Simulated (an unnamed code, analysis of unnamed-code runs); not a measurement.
**Migration in GeSe2O6 (P2_1/c): P_O exchanging with V_O, charge +1**

Wanted: path and barrier of a jump of P in GeSe2O6 (P2_1/c) at charge +1. The case: P_O exchanging with V_O, in a cell of 36 host atoms with 1 site emptied and P put on another atom's site.

Main program and level: unnamed code; plane-wave PAW DFT, PBEsol; nudged elastic band between two relaxed defect structures at fixed charge in a uniform background.

## Step 1: Starting point

The cell holds 35 atoms: 4 Ge, 8 Se, 22 O and 1 P. Its edges and angles: a = 8.476 Å, b = 8.476 Å, c = 8.840 Å, α = 70.4°, β = 109.6°, γ = 73.6°. It derives from GeSe2O6 (space group P2_1/c). Nearest the centre at fractional (0.864, 0.319, 0.669): Se7 at 1.13 Å, P24 at 1.29 Å, O15 at 2.25 Å, O14 at 2.64 Å, Ge1 at 2.80 Å, Ge4 at 3.14 Å, Se10 at 3.19 Å, O33 at 3.31 Å. The cell carries charge +1.

The cell's shortest repeat is 8.5 Å.

## Step 2: Relaxation of the start point, charge +1

A barrier is counted from a minimum, so both ends are relaxed first. Small random displacements break the symmetry of the ideal sites, so that the defect can distort if it gains by it. The charge of +1 is set by the electron count, and a uniform background keeps the cell neutral.

qp1.start/input.yaml

```yaml
crystal:
  lattice:
    - [5.07717925, 6.78733022, -0.00408761]
    - [-5.07717925, 6.78733022, 0.00408761]
    - [-4.9500808, 0.0, 7.32442304]
  atoms:
    - { symbol: Ge, position: [0.0, 0.0, 0.0] }
    - { symbol: Ge, position: [0.5, 0.5, 0.0] }
    - { symbol: Ge, position: [0.25, 0.25, 0.5] }
    - { symbol: Ge, position: [0.75, 0.75, 0.5] }
    - { symbol: Se, position: [0.42942194, 0.74584727, 0.1986224] }
    - { symbol: Se, position: [0.92942194, 0.24584727, 0.1986224] }
    - { symbol: Se, position: [0.00415273, 0.32057806, 0.6986224] }
    - { symbol: Se, position: [0.50415273, 0.82057806, 0.6986224] }
    - { symbol: Se, position: [0.07057806, 0.75415273, 0.8013776] }
    - { symbol: Se, position: [0.57057806, 0.25415273, 0.8013776] }
    - { symbol: Se, position: [0.49584727, 0.17942194, 0.3013776] }
    - { symbol: Se, position: [0.99584727, 0.67942194, 0.3013776] }
    - { symbol: O, position: [0.43515533, 0.72813619, 0.00948972] }
    - { symbol: O, position: [0.93515533, 0.22813619, 0.00948972] }
    - { symbol: O, position: [0.02186381, 0.31484467, 0.50948972] }
    - { symbol: O, position: [0.52186381, 0.81484467, 0.50948972] }
    - { symbol: O, position: [0.06484467, 0.77186381, 0.99051028] }
    - { symbol: O, position: [0.56484467, 0.27186381, 0.99051028] }
    - { symbol: O, position: [0.47813619, 0.18515533, 0.49051028] }
    - { symbol: O, position: [0.97813619, 0.68515533, 0.49051028] }
    - { symbol: O, position: [0.11155669, 0.30591946, 0.25454751] }
    - { symbol: O, position: [0.61155669, 0.80591946, 0.25454751] }
    - { symbol: O, position: [0.44408054, 0.63844331, 0.75454751] }
    - { symbol: P, position: [0.94408054, 0.13844331, 0.75454751] }
    - { symbol: O, position: [0.38844331, 0.19408054, 0.74545249] }
    - { symbol: O, position: [0.88844331, 0.69408054, 0.74545249] }
    - { symbol: O, position: [0.05591946, 0.86155669, 0.24545249] }
    - { symbol: O, position: [0.55591946, 0.36155669, 0.24545249] }
    - { symbol: O, position: [0.25120127, 0.96935603, 0.0826288] }
    - { symbol: O, position: [0.75120127, 0.46935603, 0.0826288] }
    - { symbol: O, position: [0.28064397, 0.99879873, 0.5826288] }
    - { symbol: O, position: [0.24879873, 0.53064397, 0.9173712] }
    - { symbol: O, position: [0.74879873, 0.03064397, 0.9173712] }
    - { symbol: O, position: [0.21935603, 0.50120127, 0.4173712] }
    - { symbol: O, position: [0.71935603, 0.00120127, 0.4173712] }
total_charge: 1
basis:
  ecutwfc: 420
  xc_grid: 2
hamiltonian:
  xc: pbesol
kpoints:
  mp_grid: { grid: [1, 1, 1] }
scf:
  occupations: { method: fixed }
  max_iter: 60
output:
  forces: true
relax:
  f_tol: 0.015
  max_steps: 70
  random_displacement: { amplitude: 0.03, seed: 6082 }
```

Started as:

```bash
$ dft run input.yaml --threads 4 --pin off --max-ram 7536MiB --backend cpu --events-out ev --progress --plain --runs-dir out
```

Numbers of over 12 decimals in the logs are rounded to 6 here.

What it wrote:

```text
[... repeated set-up lines and file paths are left out, and long positions are rounded to six places ...]
The last accepted step is kept in <dir> (removed where the run ends without a failure and the disk answers)
Engine: dft, aarch64-unknown-linux-gnu
Pseudopotentials: kind: paw
Pseudopotential: Ge, paw, valence charge 14, recommended cutoff 420 eV (normal), Ge.paw
Pseudopotential: Se, paw, valence charge 16, recommended cutoff 420 eV (normal), Se.paw
Pseudopotential: O, paw, valence charge 6, recommended cutoff 420 eV (normal), O.paw
Pseudopotential: P, paw, valence charge 5, recommended cutoff 420 eV (normal), P.paw
Functional definition: PBEsol
  exchange = pbesol_x
  correlation = pbesol_c
Crystal: 35 atoms, lattice volume = 504.532 Å³
Basis set: ecut = 420 eV, 9837 PW (Γ), exchange–correlation on 120×120×120 points (8 copies of the dense FFT grid, shifted against one another)
Bands: 195, of which v1, the nominal top of the filled ones, is band 160 counted from 1 (159 counted from 0)
Symmetry: 1 space group operations
k-points: 1
Non-local potential: Ge, projectors of the file, l = 0: 2, l = 1: 2, l = 2: 3, l = 3: 1
Non-local potential: Se, projectors of the file, l = 0: 2, l = 1: 2, l = 2: 3, l = 3: 1
Non-local potential: O, projectors of the file, l = 0: 2, l = 1: 2, l = 2: 1
Non-local potential: P, projectors of the file, l = 0: 2, l = 1: 2, l = 2: 2
PAW form: soft (Blöchl's): semilocal exchange-correlation on the pseudo side does not see the compensation charge
PAW frozen core: Ge, regenerated for the run's functional, and the local potential with it (the file was generated under x = pbe(κ = 0.804, μ = 0.219515), c = pbe(β = 0.066725))
PAW frozen core: Se, regenerated for the run's functional, and the local potential with it (the file was generated under x = pbe(κ = 0.804, μ = 0.219515), c = pbe(β = 0.066725))
PAW frozen core: O, regenerated for the run's functional, and the local potential with it (the file was generated under x = pbe(κ = 0.804, μ = 0.219515), c = pbe(β = 0.066725))
PAW frozen core: P, regenerated for the run's functional, and the local potential with it (the file was generated under x = pbe(κ = 0.804, μ = 0.219515), c = pbe(β = 0.066725))
PAW one-centre angular grid: Ge, 590 points (default); XC on 64 Gauss nodes
PAW one-centre angular grid: Se, 590 points (default); XC on 64 Gauss nodes
PAW one-centre angular grid: O, 110 points (default); XC on 64 Gauss nodes
PAW one-centre angular grid: P, 110 points (default); XC on 64 Gauss nodes
Initial density: superposition of atomic densities (neutral atoms scaled as one to the charged cell's electrons: chi_scale 0, normalization atom), corrected by the library's trained network
Initial wavefunctions: pseudopotential atomic-orbital guess
Functional: x = pbesol(κ = 0.804, μ = 0.123457), c = pbesol(β = 0.046)
SCF iter   1: F=—  HF=-73466.112871 eV  |F-HF|=—  |Δ(HF+E_count)|=         —  Δρ=1.38e-2  dr2=1.31e0  ethr=1.77e-3  ⟨swp⟩=5.0  Hψ=672  notcnv=0  defer=33
preconditioner: auto → Resta (q_TF=auto, 2.529 Å⁻¹)  ε∞=3.4  [insulator: Δε(μ)=1.249 eV  Ē_g=16.398 eV  n_scr=140 (ndim 8)  ℏωp=25.6 eV  f_vac=0.194  ε∞_Penn≈3.4]
SCF iter   2: F=—  HF=-73465.746168 eV  |F-HF|=—  |Δ(HF+E_count)|=   3.67e-1  Δρ=5.79e-3  dr2=2.14e-1  ethr=4.09e-4  ⟨swp⟩=4.0  Hψ=346  notcnv=0  defer=33
SCF iter   3: F=—  HF=-73465.675402 eV  |F-HF|=—  |Δ(HF+E_count)|=   7.08e-2  Δρ=3.00e-3  dr2=5.53e-2  ethr=6.67e-5  ⟨swp⟩=3.0  Hψ=240  notcnv=0  defer=33
SCF iter   4: F=—  HF=-73465.658868 eV  |F-HF|=—  |Δ(HF+E_count)|=   1.65e-2  Δρ=1.12e-3  dr2=6.52e-3  ethr=1.73e-5  ⟨swp⟩=3.0  Hψ=258  notcnv=0  defer=33
SCF iter   5: F=—  HF=-73465.658466 eV  |F-HF|=—  |Δ(HF+E_count)|=   4.01e-4  Δρ=5.90e-4  dr2=1.96e-3  ethr=2.04e-6  ⟨swp⟩=3.0  Hψ=287  notcnv=0  defer=33
SCF iter   6: F=—  HF=-73465.658748 eV  |F-HF|=—  |Δ(HF+E_count)|=   2.81e-4  Δρ=1.94e-4  dr2=2.20e-4  ethr=6.14e-7  ⟨swp⟩=2.0  Hψ=261  notcnv=0  defer=33
SCF iter   7: F=—  HF=-73465.658885 eV  |F-HF|=—  |Δ(HF+E_count)|=   1.38e-4  Δρ=9.93e-5  dr2=5.64e-5  ethr=6.89e-8  ⟨swp⟩=2.0  Hψ=281  notcnv=0  defer=33
SCF iter   8: F=—  HF=-73465.658914 eV  |F-HF|=—  |Δ(HF+E_count)|=   2.85e-5  Δρ=5.94e-5  dr2=1.76e-5  ethr=1.76e-8  ⟨swp⟩=3.0  Hψ=295  notcnv=0  defer=33
SCF iter   9: F=-73465.658923 eV  HF=-73465.658921 eV  |F-HF|=2.64e-6  |Δ(HF+E_count)|=   6.73e-6  Δρ=1.61e-5  dr2=1.64e-6  ethr=1.76e-9  ⟨swp⟩=4.0  Hψ=597  notcnv=0
SCF 1 converged in 9 iterations: F = -73465.658923 eV  dr2 = 1.64e-6
  greatest PAW one-centre occupation: 1.000 electrons in one spin orbital (limit 2), on the Se atom at site 6 (counted from 0), in its partial waves of l = 2
relax step   1: F+E_penalty+E_count = -73465.65892335 eV  Δ(F+E_penalty+E_count) = +0.000e0 eV  max|allowed force component| = 1.336e1 eV/Å  Δτ_max = 0.0000 Å  (9 SCF iters, dr2 threshold 5.63e-6 eV, accepted)
[... the SCF cycles and remarks between the steps are left out from here to the last step ...]
relax step   2: F+E_penalty+E_count = -73469.47638671 eV  Δ(F+E_penalty+E_count) = -3.817e0 eV  max|allowed force component| = 2.872e0 eV/Å  Δτ_max = 0.1929 Å  (7 SCF iters, dr2 threshold 1.00e-4 eV, accepted)
relax step   3: F+E_penalty+E_count = -73470.49718778 eV  Δ(F+E_penalty+E_count) = -1.021e0 eV  max|allowed force component| = 9.733e-1 eV/Å  Δτ_max = 0.1947 Å  (7 SCF iters, dr2 threshold 1.00e-4 eV, accepted)
relax step   4: F+E_penalty+E_count = -73470.85535307 eV  Δ(F+E_penalty+E_count) = -3.582e-1 eV  max|allowed force component| = 8.350e-1 eV/Å  Δτ_max = 0.2000 Å  (7 SCF iters, dr2 threshold 5.92e-5 eV, accepted)
relax step   5: F+E_penalty+E_count = -73470.98720967 eV  Δ(F+E_penalty+E_count) = -1.319e-1 eV  max|allowed force component| = 5.498e-1 eV/Å  Δτ_max = 0.1284 Å  (6 SCF iters, dr2 threshold 8.01e-5 eV, accepted)
relax step   6: F+E_penalty+E_count = -73470.99125934 eV  Δ(F+E_penalty+E_count) = -4.050e-3 eV  max|allowed force component| = 4.259e-1 eV/Å  Δτ_max = 0.1324 Å  (7 SCF iters, dr2 threshold 1.00e-4 eV, accepted)
relax step   7: F+E_penalty+E_count = -73471.02436970 eV  Δ(F+E_penalty+E_count) = -3.311e-2 eV  max|allowed force component| = 1.247e-1 eV/Å  Δτ_max = 0.0790 Å  (6 SCF iters, dr2 threshold 7.86e-5 eV, accepted)
relax step   8: F+E_penalty+E_count = -73471.03113324 eV  Δ(F+E_penalty+E_count) = -6.764e-3 eV  max|allowed force component| = 5.079e-2 eV/Å  Δτ_max = 0.0543 Å  (7 SCF iters, dr2 threshold 1.33e-6 eV, accepted)
relax step   9: F+E_penalty+E_count = -73471.03346986 eV  Δ(F+E_penalty+E_count) = -2.337e-3 eV  max|allowed force component| = 1.696e-2 eV/Å  Δτ_max = 0.0153 Å  (8 SCF iters, accepted)
SCF iter   1: F=—  HF=-73471.033376 eV  |F-HF|=—  |Δ(HF+E_count)|=         —  Δρ=4.76e-4  dr2=3.69e-4  ethr=1.12e-6  ⟨swp⟩=3.0  Hψ=325  notcnv=0  defer=33
SCF iter   2: F=—  HF=-73471.033319 eV  |F-HF|=—  |Δ(HF+E_count)|=   5.62e-5  Δρ=2.36e-4  dr2=8.66e-5  ethr=1.15e-7  ⟨swp⟩=2.0  Hψ=292  notcnv=0  defer=33
SCF iter   3: F=—  HF=-73471.033568 eV  |F-HF|=—  |Δ(HF+E_count)|=   2.49e-4  Δρ=9.29e-5  dr2=3.75e-5  ethr=2.71e-8  ⟨swp⟩=2.0  Hψ=293  notcnv=0  defer=33
SCF iter   4: F=—  HF=-73471.033561 eV  |F-HF|=—  |Δ(HF+E_count)|=   6.66e-6  Δρ=1.90e-5  dr2=1.62e-6  ethr=1.17e-8  ⟨swp⟩=2.0  Hψ=259  notcnv=0  defer=33
SCF iter   5: F=—  HF=-73471.033562 eV  |F-HF|=—  |Δ(HF+E_count)|=   1.71e-7  Δρ=1.02e-5  dr2=5.61e-7  ethr=5.05e-10  ⟨swp⟩=3.0  Hψ=329  notcnv=0  defer=33
SCF iter   6: F=-73471.033562 eV  HF=-73471.033561 eV  |F-HF|=1.82e-8  |Δ(HF+E_count)|=   5.61e-8  Δρ=2.73e-6  dr2=3.39e-8  ethr=3.13e-11  ⟨swp⟩=3.0  Hψ=689  notcnv=0
SCF 10 converged in 6 iterations: F = -73471.033562 eV  dr2 = 3.39e-8
relax step  10: F+E_penalty+E_count = -73471.03356151 eV  Δ(F+E_penalty+E_count) = -9.166e-5 eV  max|allowed force component| = 1.286e-2 eV/Å  Δτ_max = 0.0052 Å  (6 SCF iters, accepted)
SCF converged after 6 iterations
Free energy (F): -73471.033562 eV
Harris-Foulkes:  -73471.033561 eV  (|F-HF|=1.82e-8)
Internal energy: -73471.033562 eV  (E = F + TS)
E sigma→0 (E₀):  -73471.033562 eV
Fermi energy:    5.421284 eV
--- Per-component energies (eV) ---
  E_band       = -4702.391770
  E_kinetic    = 5276.108276
  E_local      = -44625.842145  (includes V_loc(G=0)·N_el)
  E_nonlocal   = -1878.404830
  E_hartree    = 20030.181673
  E_xc         = -2758.882004
  E_vxc        = -3121.830677  (∫ρ·V_xc dr)
  E_paw        = -26826.894440  (= ΣΔE_a)
  E_vpaw       = -412.839138  (= ΣTr[D̂ρ^β])
  E_aug_tail   = 0.049249  (compensation charges beyond the density's cutoff)
  E_ewald      = -22699.911118
  E_core_change = 12.561778  (= ΣΔE_core)
  E_smearing   = -0.000000  (= −TS)
  E_closure    = -0.000000  (closes the sum)
  E_deformation_potential = 12.607705  (in the stress; not in F)
  Σ components = -73471.033562   (vs F -73471.033562, Δ=0.00e0)
--- Forces (eV/Å), atoms counted from 1 ---
  atom   1  Ge     0.00315107     0.00519431     0.00411037
  atom   2  Ge    -0.00362554    -0.00691944    -0.00403820
  atom   3  Ge     0.00887208     0.00480271     0.00040806
  atom   4  Ge    -0.00414223     0.00483082     0.00419659
  atom   5  Se     0.00021822     0.00129915    -0.00055381
  atom   6  Se    -0.00634422    -0.00100982    -0.00215961
  atom   7  Se     0.00246307    -0.00243472     0.00580294
  atom   8  Se     0.00534102    -0.00451996    -0.00167018
  atom   9  Se    -0.00572140    -0.00057966     0.00125588
  atom  10  Se     0.00696034    -0.00267136     0.00555979
  atom  11  Se     0.00285377     0.00072557    -0.00377878
  atom  12  Se     0.00369745     0.00816847    -0.01285943
  atom  13  O     -0.00075865    -0.00277159     0.00123028
  atom  14  O      0.00258676    -0.00191299     0.00095605
  atom  15  O     -0.01078894    -0.00081297     0.00305158
  atom  16  O     -0.00271262    -0.00128382    -0.00053982
  atom  17  O     -0.00443887     0.00791968    -0.00567038
  atom  18  O      0.00117479    -0.00003926    -0.00104112
  atom  19  O     -0.00109455    -0.00141945     0.00223174
  atom  20  O      0.00378796    -0.00292208     0.00324547
  atom  21  O      0.00235441     0.00180196     0.00006621
  atom  22  O     -0.00178750     0.00179230     0.00020702
  atom  23  O      0.00008223     0.00300013     0.00140483
  atom  24  P      0.00214057    -0.00575055    -0.00273084
  atom  25  O     -0.00334360    -0.00082466    -0.00138287
  atom  26  O      0.00022050    -0.00173445    -0.00292000
  atom  27  O     -0.00182875    -0.00449277     0.00149122
  atom  28  O      0.00242096    -0.00112611     0.00275585
  atom  29  O     -0.00012655    -0.00354677     0.00125794
  atom  30  O      0.00128147     0.00110596    -0.00054465
  atom  31  O      0.00034839     0.00352232     0.00131830
  atom  32  O      0.00284147     0.00401976    -0.00001739
  atom  33  O     -0.00390546     0.00036450    -0.00441405
  atom  34  O     -0.00392409    -0.00145943     0.00231162
  atom  35  O      0.00174340    -0.00034850     0.00144471
  max |Σ_I F_I| component: 3.27e-5 eV/Å
--- Relaxed structure (10 steps of the walk, 10 accepted, 0 SCFs on fresh bases) ---
  F+E_penalty+E_count = -73471.03356151 eV   max|allowed force component| = 1.286e-2 eV/Å
  atoms:
    - { symbol: Ge, position: [-0.003325, -0.010234, 0.017368] }
    - { symbol: Ge, position: [0.501616, 0.510372, -0.005078] }
    - { symbol: Ge, position: [0.254140, 0.260049, 0.488213] }
    - { symbol: Ge, position: [0.747208, 0.782136, 0.488831] }
    - { symbol: Se, position: [0.425630, 0.731797, 0.209089] }
    - { symbol: Se, position: [0.929449, 0.254183, 0.199468] }
    - { symbol: Se, position: [0.052595, 0.289110, 0.713022] }
    - { symbol: Se, position: [0.504672, 0.828898, 0.694821] }
    - { symbol: Se, position: [0.074949, 0.744600, 0.820473] }
    - { symbol: Se, position: [0.578185, 0.241934, 0.814734] }
    - { symbol: Se, position: [0.483629, 0.199656, 0.283284] }
    - { symbol: Se, position: [0.998832, 0.669365, 0.311972] }
    - { symbol: O, position: [0.423438, 0.733315, 0.009885] }
    - { symbol: O, position: [0.927522, 0.225109, 0.012412] }
    - { symbol: O, position: [0.025344, 0.347807, 0.488694] }
    - { symbol: O, position: [0.535106, 0.802409, 0.514850] }
    - { symbol: O, position: [0.068392, 0.748758, 1.012889] }
    - { symbol: O, position: [0.561862, 0.280287, 0.990728] }
    - { symbol: O, position: [0.482950, 0.183521, 0.484239] }
    - { symbol: O, position: [0.978390, 0.674715, 0.504036] }
    - { symbol: O, position: [0.113510, 0.314265, 0.244064] }
    - { symbol: O, position: [0.633591, 0.755957, 0.284921] }
    - { symbol: O, position: [0.441565, 0.649454, 0.751116] }
    - { symbol: P, position: [0.892910, 0.140576, 0.696315] }
    - { symbol: O, position: [0.384521, 0.201743, 0.739044] }
    - { symbol: O, position: [0.880931, 0.701071, 0.739597] }
    - { symbol: O, position: [0.047433, 0.861134, 0.257041] }
    - { symbol: O, position: [0.551732, 0.374526, 0.239939] }
    - { symbol: O, position: [0.255799, 0.957017, 0.103027] }
    - { symbol: O, position: [0.750377, 0.478837, 0.078563] }
    - { symbol: O, position: [0.281709, 1.009208, 0.571144] }
    - { symbol: O, position: [0.250699, 0.526039, 0.916142] }
    - { symbol: O, position: [0.740629, 0.012629, 0.943459] }
    - { symbol: O, position: [0.229371, 0.507244, 0.416334] }
    - { symbol: O, position: [0.709755, 0.021754, 0.388251] }
```

Run time: 37 s. Hardware: 4 threads of Arm Neoverse N1, shared host; peak memory 0.66 GiB.

Relaxation path:

| step | energy less that of the first step (eV) | largest force component (eV/Å) |
| --- | --- | --- |
| 1 | 0.0000 | 13.3620 |
| 2 | -3.8175 | 2.8723 |
| 3 | -4.8383 | 0.9733 |
| 4 | -5.1964 | 0.8350 |
| 5 | -5.3283 | 0.5498 |
| 6 | -5.3323 | 0.4259 |
| 7 | -5.3654 | 0.1247 |
| 8 | -5.3722 | 0.0508 |
| 9 | -5.3745 | 0.0170 |
| 10 | -5.3746 | 0.0129 |

The atoms that moved most (Å, from the sites as typed, ahead of the random displacement, the mean shift of all atoms taken out):

| atom | dx | dy | dz | length |
| --- | --- | --- | --- | --- |
| P24 | 0.020 | -0.334 | -0.427 | 0.543 |
| Se7 | 0.337 | 0.114 | 0.104 | 0.371 |
| O22 | 0.218 | -0.190 | 0.221 | 0.364 |
| O15 | -0.044 | 0.247 | -0.153 | 0.294 |
| O33 | -0.077 | -0.178 | 0.190 | 0.272 |
| Ge4 | -0.119 | 0.198 | -0.083 | 0.246 |
| O35 | -0.006 | 0.074 | -0.214 | 0.227 |
| O17 | 0.027 | -0.133 | 0.163 | 0.212 |

Final coordinates:

```xyz
35
Lattice="5.0772 6.7873 -0.0041 -5.0772 6.7873 0.0041 -4.9501 0.0000 7.3244" Properties=species:S:1:pos:R:3 pbc="T T T"
Ge   -0.0509   -0.0920    0.1272
Ge   -0.0193    6.8687   -0.0372
Ge   -2.4467    3.4900    3.5759
Ge   -2.5971   10.3802    3.5805
Se   -2.5895    7.8558    1.5327
Se    2.4411    8.0337    1.4582
Se   -4.7303    2.3193    5.2234
Se   -5.0856    9.0514    5.0905
Se   -7.4613    5.5626    6.0122
Se   -2.3258    5.5664    5.9661
Se    0.0395    4.6377    2.0737
Se    0.1285   11.3226    2.2837
O    -1.6222    7.8513    0.0737
O     3.5048    7.8233    0.0880
O    -4.0563    2.5327    3.5807
O    -3.9057    9.0782    3.7721
O    -8.4682    5.5463    7.4216
O    -3.4746    5.7159    7.2554
O    -0.8768    4.5236    3.5455
O    -0.9532   11.2202    3.6905
O    -2.2274    2.9035    1.7884
O    -2.0317    9.4313    2.0874
O    -4.7736    7.4051    5.5023
P     0.3729    7.0146    5.0970
O    -2.7303    3.9792    5.4123
O    -2.7479   10.7376    5.4164
O    -5.4037    6.1667    1.8860
O    -0.2880    6.2868    1.7567
O    -4.0702    8.2318    0.7575
O     0.9898    8.3431    0.5743
O    -6.5208    8.7619    4.1863
O    -5.9329    5.2720    6.7113
O    -0.9740    5.1126    6.9073
O    -3.4717    4.9996    3.0505
O     1.5712    4.9650    2.8409
```

Neighbours of P24 at the end:

| atom | distance (Å) |
| --- | --- |
| Se7 | 2.096 |
| Ge1 | 2.391 |
| O15 | 2.837 |
| Se9 | 2.883 |
| O33 | 2.951 |
| O17 | 3.041 |
| O14 | 3.053 |
| Se10 | 3.184 |
| O19 | 3.190 |

This step gave:

| Quantity | Value |
| --- | --- |
| free energy | -73471.0336 eV |
| largest move from the ideal geometry of this structure, a common shift of the far atoms taken out | 0.5578 Å |

The relaxation gained 5.375 eV and ended with a largest force component of 0.013 eV/Å.

[end of part 1 of 5]

[Logs are printed without paths, hosts, clocks, repeated set-up lines and the standing remarks that a program may print on its own settings, such as how far it seeks lower states.]

[Hosts, paths, dates, database ids (printed as entryN), source tags and the programs' standing remarks are cut or masked in the printed files.]
